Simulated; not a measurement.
# Pb on Zr(0001), hcp start, 2x2 cell: photoemission fingerprints, part 5 of 5

Wanted: core-level shifts and unfolded surface bands for Pb on Zr(0001), hcp start, 2x2 cell.

DFT, PBE, plane-wave PAW, default files, scalar-relativistic.

So far. Step 2 (The clean face): At the Fermi level the DOS is 7.38 states/eV a cell, and on the broadened curves Zr 4d holds 86 % of the total there. Step 4 (Layer-resolved bands, DOS and potential): The largest force component on a free atom is 0.010 eV/Å, so the atoms are at rest for these settings too. At the Fermi level the DOS is 22.68 states/eV a cell, and on the broadened curves Zr 4d holds 85 % of the total there.

**9. Z+1 stand-in on atom 10**

System of this step: Zr15NbPb. The cell holds 17 atoms: 1 Pb, 15 Zr and 1 Nb. Its edges and angles: a = 6.460 Å, b = 6.460 Å, c = 24.605 Å, α = 90.0°, β = 90.0°, γ = 60.0°. It derives from Zr. Regions: ad, 1 atom (1 Pb); L1, 4 atoms (4 Zr); L2, 4 atoms (4 Zr); L3, 4 atoms (1 Nb and 3 Zr); rest, 4 atoms (4 Zr). Vacuum lies along c.

The same swap on atom 10.

Contents of input.yaml:

```yaml
crystal:
  lattice:
    - [6.46, 0.0, 0.0]
    - [3.23, 5.5945241084, 0.0]
    - [0.0, 0.0, 24.605]
  atoms:
    - { symbol: Pb, position: [0.3333489986, 0.3333378991, 0.7183057088] }
    - { symbol: Zr, position: [6.4445e-06, 1.0825e-06, 0.6249658171] }
    - { symbol: Zr, position: [0.4943846191, 0.0112422849, 0.6169148345] }
    - { symbol: Zr, position: [0.0112467834, 0.4943794528, 0.6169142281] }
    - { symbol: Zr, position: [0.4943847235, 0.4943789019, 0.616914616] }
    - { symbol: Zr, position: [0.8363108383, 0.3274008938, 0.5190026633] }
    - { symbol: Zr, position: [0.3333481685, 0.3333323326, 0.5132016081] }
    - { symbol: Zr, position: [0.8363082523, 0.8362971945, 0.5190039482] }
    - { symbol: Zr, position: [0.3274060586, 0.8363027207, 0.5190020362] }
    - { symbol: Nb, position: [0.0, 0.0, 0.409876041] }
    - { symbol: Zr, position: [0.5, 0.0, 0.409876041] }
    - { symbol: Zr, position: [0.0, 0.5, 0.409876041] }
    - { symbol: Zr, position: [0.5, 0.5, 0.409876041] }
    - { symbol: Zr, position: [0.833333333, 0.333333333, 0.304816094] }
    - { symbol: Zr, position: [0.333333333, 0.333333333, 0.304816094] }
    - { symbol: Zr, position: [0.833333333, 0.833333333, 0.304816094] }
    - { symbol: Zr, position: [0.333333333, 0.833333333, 0.304816094] }
kpoints:
  mp_grid: { grid: [6, 6, 1] }
scf:
  occupations: { method: fermi_dirac, width: 0.05 }
  n_extra_bands: 16
hamiltonian:
  xc: pbe
  pseudopotentials: { kind: paw }
output:
  forces: true
  write_potential: true
  volumetric_format: []
efield:
  axis: 3
  dipole_correction: true
```

Launch:

```bash
> dft run input.yaml --threads 8 --pin off --max-ram 20480MiB --backend cpu --events-out ev --progress --plain --runs-dir out
```

Numbers of over 12 decimals in the logs are rounded to 6 here.

The log of the run:

```text
[...]
Crystal: 17 atoms, lattice volume = 889.240 Å³
Basis set: ecut = 420 eV, 17399 PW (Γ), exchange–correlation on 90×90×360 points (8 copies of the dense FFT grid, shifted against one another)
Bands: 120, of which v1, the nominal top of the filled ones, is band 104 counted from 1 (103 counted from 0)
[...]
k-point 0: bands = [... 100 lower, 4.2856, 4.2856, 4.3952, 4.4973, 4.6804, 4.6804, 4.7183, 4.7433, ... 12 higher]
  k-point 1: bands = [... 100 lower, 4.1808, 4.1878, 4.2232, 4.3133, 4.4172, 4.5049, 4.5601, 4.6513, ... 12 higher]
  k-point 2: bands = [... 100 lower, 3.8313, 3.8959, 3.9083, 3.9994, 4.1229, 4.1618, 4.2627, 4.3286, ... 12 higher]
  k-point 12: bands = [... 100 lower, 3.5848, 3.6361, 3.7218, 3.8062, 3.8416, 3.9724, 4.0849, 4.0924, ... 12 higher]
[key lines of the parts left out:]
SCF converged after 8 iterations
Free energy (F): -79209.029079 eV
Fermi energy:    3.984099 eV
Dipole field:    D = -0.008043 V/Å  (p = -0.039526 e·Å, saw-weighted, corrected)
Work function:   Φ+ = 4.3447 eV   Φ− = 4.1464 eV
```

Wall time 29 s (8 threads of Arm Neoverse V2, shared host); peak memory 4.2 GiB; 3.7 min of CPU time.

This step gave:

```yaml
free_energy: -79209.0291 eV
energy_at_zero_smearing: -79208.9389 eV
smearing_term_ts: 0.1803 eV
fermi_energy: 3.984 eV
```

**10. Shifts from the Z+1 runs**

An atom with a screened core hole acts like the next element, so the difference of two such total energies is the shift between the two sites; positive is more bound. Shifts count from the last listed atom of each element.

```
atom   region  replaced by  shell meant  free energy (eV)  shift (eV)
 Zr2  layer 1           Nb           3d        -79208.590       +0.44
 Zr5  layer 1           Nb           3d        -79208.953       +0.08
Zr10  layer 3           Nb           3d        -79209.029       +0.00
```

The stand-in's nearest image is 6.5 Å away. The method gives no absolute levels and the same shift for every shell of an atom.

**11. Spin texture**

This step: DFT, PBE, plane-wave PAW, default files, with spin-orbit coupling.

System of this step: Zr16Pb. The cell holds 17 atoms: 1 Pb and 16 Zr. Cell: a = 6.460 Å, b = 6.460 Å, c = 24.605 Å, α = 90.0°, β = 90.0°, γ = 60.0°. It derives from Zr. How the cell was made: adsorbate; added: Pb; site: hcp; coverage 0.25 monolayer; cell: 2x2; on one face. Regions: ad, 1 atom (1 Pb); L1, 4 atoms (4 Zr); L2, 4 atoms (4 Zr); L3, 4 atoms (4 Zr); rest, 4 atoms (4 Zr). Vacuum lies along c.

With spinors each state has a spin direction, which spin-resolved photoemission measures; a small grid round the zone centre shows its winding.

Edit input.yaml of step 9 so:

```diff
@@ -15,3 +15,3 @@
     - { symbol: Zr, position: [0.3274060586, 0.8363027207, 0.5190020362] }
-    - { symbol: Nb, position: [0.0, 0.0, 0.409876041] }
+    - { symbol: Zr, position: [0.0, 0.0, 0.409876041] }
     - { symbol: Zr, position: [0.5, 0.0, 0.409876041] }
@@ -25,8 +25,20 @@
   mp_grid: { grid: [6, 6, 1] }
+  band_path:
+    path:
+      - [-0.2570352, -0.3511167, 0.0]
+      - [-0.1927764, -0.3189873, 0.0]
+      - [-0.1285176, -0.2868578, 0.0]
+      - [-0.0642588, -0.2547284, 0.0]
+      - [0.0, -0.222599, 0.0]
+      - [0.0642588, -0.1904696, 0.0]
+      # [... 73 more points ...]
+      - [0.1927764, 0.3189873, 0.0]
+      - [0.2570352, 0.3511167, 0.0]
+    npoints: 1
 scf:
   occupations: { method: fermi_dirac, width: 0.05 }
-  n_extra_bands: 16
+  n_extra_bands: 52
 hamiltonian:
   xc: pbe
-  pseudopotentials: { kind: paw }
+  pseudopotentials: { kind: paw_fr }
 output:
@@ -35,2 +47,3 @@
   volumetric_format: []
+  fatbands: true
 efield:
@@ -38 +51,4 @@
   dipole_correction: true
+magnetization:
+  noncollinear: true
+  spin_orbit: true
```

The log of the run:

```text
Warning: the atoms were moved onto the symmetric positions of the space group found under crystal.symmetry.tolerance 1.0e-5 (fractional; no operation is sought that the atoms, as they stand in a round, miss by more than twice it, and no atom is moved by as much as it), and the run uses the moved positions. Before a round's move an operation carried an atom to 7.49e-5 Å from where it should land, the largest such dist [...]
Warning: at least one further symmetry operation maps every atom of the structure, as the run holds it, onto an atom to within 2.29e-5 (fractional), and is not used: no operation is sought that the atoms, as the run holds them, miss by more than 2.00e-5, twice crystal.symmetry.tolerance (1.0e-5). The run uses 2 unitary operations. The run imposes no operation that its atoms and lattice do not hold. Figures that only  [...]
scf.n_extra_bands = 52 over 206 filled bands (N_el = 206.0): the run solves 258 bands
Engine: dft, aarch64-unknown-linux-gnu
Pseudopotentials: kind: paw_fr
Pseudopotential: Pb, paw_fr, valence charge 14, recommended cutoff 420 eV (normal), Pb.paw#standard-fr
Pseudopotential: Zr, paw_fr, valence charge 12, recommended cutoff 420 eV (normal), Zr.paw#standard-fr
Functional definition: PBE
  parameter kappa = 0.804
  parameter beta = 0.066725
  exchange = pbe_x(kappa = kappa, mu = beta*pi^2/3)
  correlation = pbe_c(beta = beta)
non-collinear run that drives no moment, with spin-orbit: no starting moment large enough to seed its density (crystal.atoms[].spin), no starting occupations that ask for one, no magnetisation constraint and no magnetic field, so the semilocal B_xc is pinned to zero
Crystal: 17 atoms, lattice volume = 889.240 Å³
Basis set: ecut = 420 eV, 17399 PW (Γ), exchange–correlation on 90×90×360 points (8 copies of the dense FFT grid, shifted against one another)
Bands: 258, of which v1, the nominal top of the filled ones, is band 206 counted from 1 (205 counted from 0)
Symmetry: 2 space group operations + 2 with time reversal
Space group: Cm (ITA 8), of the structure as read, at distance tolerance 9.6e-5 Å
k-points: 13 of 36 (time reversal used)
Projection manifold: j_resolved (fully-relativistic pseudo-atomic orbitals)
Non-local potential: Pb, projectors of the file, l = 0: 2, l = 1: 4, l = 2: 4, l = 3: 4
Non-local potential: Zr, projectors of the file, l = 0: 3, l = 1: 4, l = 2: 4, l = 3: 4
PAW form: soft (Blöchl's): semilocal exchange-correlation on the pseudo side does not see the compensation charge
PAW one-centre angular grid: Pb, 590 points (default); XC on 96 Gauss nodes
PAW one-centre angular grid: Zr, 590 points (default); XC on 64 Gauss nodes
Initial density: superposition of atomic densities (neutral atoms: chi_scale 0, normalization atom)
Initial wavefunctions: pseudopotential atomic-orbital guess
Functional: x = pbe(κ = 0.804, μ = 0.219515), c = pbe(β = 0.066725)
[...]
SCF iter   7: F=—  HF=-78893.669884 eV  |F-HF|=—  |Δ(HF+E_count)|=   2.14e-4  Δρ=1.04e-4  dr2=1.21e-3  dr2_m=0.00e0 (ungated)  ethr=4.35e-6  |M|=0.00e0 ∫|m|=0.00e0 μB  |m|>n=0.0e0 m-floor=0.0e0 τ_xc=0.0e0  β_m=0.68  p=-0.034 e·Å  D=-6.88e-3 V/Å  ΔV_dip=0.17 eV  dr2_dipole=6.69e-4  V_vac-E_F(+/−)=4.36/4.20 eV  ⟨swp⟩=2.0  Hψ=3417  notcnv=0  defer=41
SCF iter   8: F=—  HF=-78893.669880 eV  |F-HF|=—  |Δ(HF+E_count)|=   4.02e-6  Δρ=3.06e-5  dr2=3.27e-5  dr2_m=0.00e0 (ungated)  ethr=5.90e-7  |M|=0.00e0 ∫|m|=0.00e0 μB  |m|>n=0.0e0 m-floor=0.0e0 τ_xc=0.0e0  β_m=0.70  p=-0.034 e·Å  D=-6.92e-3 V/Å  ΔV_dip=0.17 eV  dr2_dipole=1.38e-7  V_vac-E_F(+/−)=4.37/4.19 eV  ⟨swp⟩=2.0  Hψ=4234  notcnv=0  defer=41
SCF iter   9: F=—  HF=-78893.669402 eV  |F-HF|=—  |Δ(HF+E_count)|=   4.78e-4  Δρ=1.17e-5  dr2=1.31e-5  dr2_m=0.00e0 (ungated)  ethr=1.59e-8  |M|=0.00e0 ∫|m|=0.00e0 μB  |m|>n=0.0e0 m-floor=0.0e0 τ_xc=0.0e0  β_m=0.74  p=-0.035 e·Å  D=-7.12e-3 V/Å  ΔV_dip=0.18 eV  dr2_dipole=5.05e-6  V_vac-E_F(+/−)=4.37/4.19 eV  ⟨swp⟩=3.0  Hψ=4841  notcnv=0  defer=41
SCF iter  10: F=—  HF=-78893.669402 eV  |F-HF|=—  |Δ(HF+E_count)|=   2.37e-7  Δρ=4.29e-6  dr2=4.99e-7  dr2_m=0.00e0 (ungated)  ethr=6.36e-9  |M|=0.00e0 ∫|m|=0.00e0 μB  |m|>n=0.0e0 m-floor=0.0e0 τ_xc=0.0e0  β_m=0.76  p=-0.035 e·Å  D=-7.22e-3 V/Å  ΔV_dip=0.18 eV  dr2_dipole=6.84e-8  V_vac-E_F(+/−)=4.37/4.19 eV  ⟨swp⟩=2.0  Hψ=4275  notcnv=0  defer=41
SCF iter  11: F=-78893.669402 eV  HF=-78893.669402 eV  |F-HF|=3.15e-8  |Δ(HF+E_count)|=   1.29e-7  Δρ=1.49e-6  dr2=6.31e-8  dr2_m=0.00e0 (ungated)  ethr=4.85e-11  |M|=0.00e0 ∫|m|=0.00e0 μB  |m|>n=0.0e0 m-floor=0.0e0 τ_xc=0.0e0  p=-0.036 e·Å  D=-7.27e-3 V/Å  ΔV_dip=0.18 eV  dr2_dipole=2.64e-9  V_vac-E_F(+/−)=4.37/4.19 eV  ⟨swp⟩=24.3  Hψ=27987  notcnv=0
WARN: efield: at this solve's end the planar-averaged density reaches 2.72e-5 e/Å³ inside the ramp window [0.9209, 0.1022] (bound 1e-5 e/Å³); the window's nearer edge stands 4.99 Å from this solve's nearest atom along the axis. Its work functions, free energy, forces, stress, dipole, levels and responses can be off, and this figure does not tell by how much. A short vacuum, a low `basis.ecutwfc` or `basis.ecutrho_ratio` and negative occupations (`scf.occupations.method`) can put density there. See the manual's quickstart, § The vacuum guard
SCF 1 converged in 11 iterations: F = -78893.669402 eV  dr2 = 6.31e-8
[...]
NSCF: frozen V_eff on 81 k-points
WARN: pass on a band path, mesh or list of k-points: the 81 k-points are solved 12 at a time at the most, because the 17.60 GiB of host memory that the pass is priced against does not hold them all with the solver's workspace as planned. The pass can take longer, above all where fewer k-points are solved at a time than the run has threads. As a rule a larger memory budget leaves room for more at once. The budget is what a run with no `--max-ram-frac` typed is planned for, 0.8 of the host's memory or its container's limit. More memory there lifts it, and so does a share over 0.88 that is typed (of such a share the budget is ten elevenths): [rest of the remark cut]
efield: sawtooth ramp at fractional position 0.9616 (kept from the solve that this one continues, or follows in the run), width 0.1000; the density the first Hamiltonian is built on has a dipole p = -0.036 e·Å; the dipole correction subtracts the counter field D = -7.27e-3 V/Å, which shifts the + side's vacuum level by +0.18 eV against the − side's; the planar-averaged density in the ramp window peaks in size at 2.7e-5 e/Å³
```

The job ended after 21 min (8 threads; peak memory 16 GiB).

The run was cut off at the time limit after its SCF cycle had converged; no result of it is taken.

**12. Summary of results**

| Property | Result |
| --- | --- |
| work function | 4.35 eV (other face 4.19 eV) |
| change from the clean face | +0.19 eV |
| Zr 4d centre of the filled part above −10 eV, from the plotted curve, layer 1 | -1.35 eV |
| Zr 4d centre of the filled part above −10 eV, from the plotted curve, layer 3 | -1.38 eV |
| Zr core shifts among the listed atoms, from the last listed one | +0.00 to +0.44 eV |

**Reading.** The Fermi level of Pb on Zr(0001), hcp start, 2x2 cell lies 4.35 eV (other face 4.19 eV) below the vacuum, a change of +0.19 eV from the clean face. Only the strongest levels a point were stored, too few to count surface states. After relaxation Pb1 stands 2.45 Å above the top layer, bonded to 3 Zr atoms at 3.08 Å. The bare lower face differs from the lower face of the clean 1×1 slab by 0.00 eV, a measure of the error from mesh and slab. Core shifts by the Z+1 route: Zr +0.00 to +0.44 eV. Among the sites run, the most bound Zr 3d level is that of Zr2 (layer 1), bonded to 9 Zr; the least bound, 0.44 eV shallower, that of Zr10 (layer 3), bonded to 12 Zr. At 21.2 eV the valence spectrum has its highest listed peak within 10.8 eV at 1.0 eV (Zr 4d). At 1486.7 eV the valence spectrum has its highest listed peaks within 13 eV at 0.9 eV (Zr 4d) and 1.9 eV (Zr 4d), and the deeper Zr 4p line at 26.8 eV is higher still (without the spin–orbit splitting that a measurement shows). The shell named is the one with most of the intensity, cross sections included, not always the one with most states there. Semilocal functionals put filled localised shells such as Pb 5d too near the top of the filled states. Spin–orbit coupling is left out, which matters for the heavy atoms here. The slab's own atoms span 7.9 Å, so bulk bands appear as a few quantum-well levels, and states of the two faces can mix. The program warns of density or levels in the vacuum in some of these runs, so vacuum levels and energy differences can be a little off.

[Logs are printed without paths, hosts, clocks, repeated set-up lines and the standing remarks that a program may print on its own settings, such as how far it seeks lower states.]

[Hosts, paths, dates, database ids (printed as entryN), source tags and the programs' standing remarks are cut or masked in the printed files.]

[Maps of the electrostatic potential energy from the program leave out the sawtooth potential of an applied field or a dipole correction, so their vacuum need not be flat; work functions include it.]
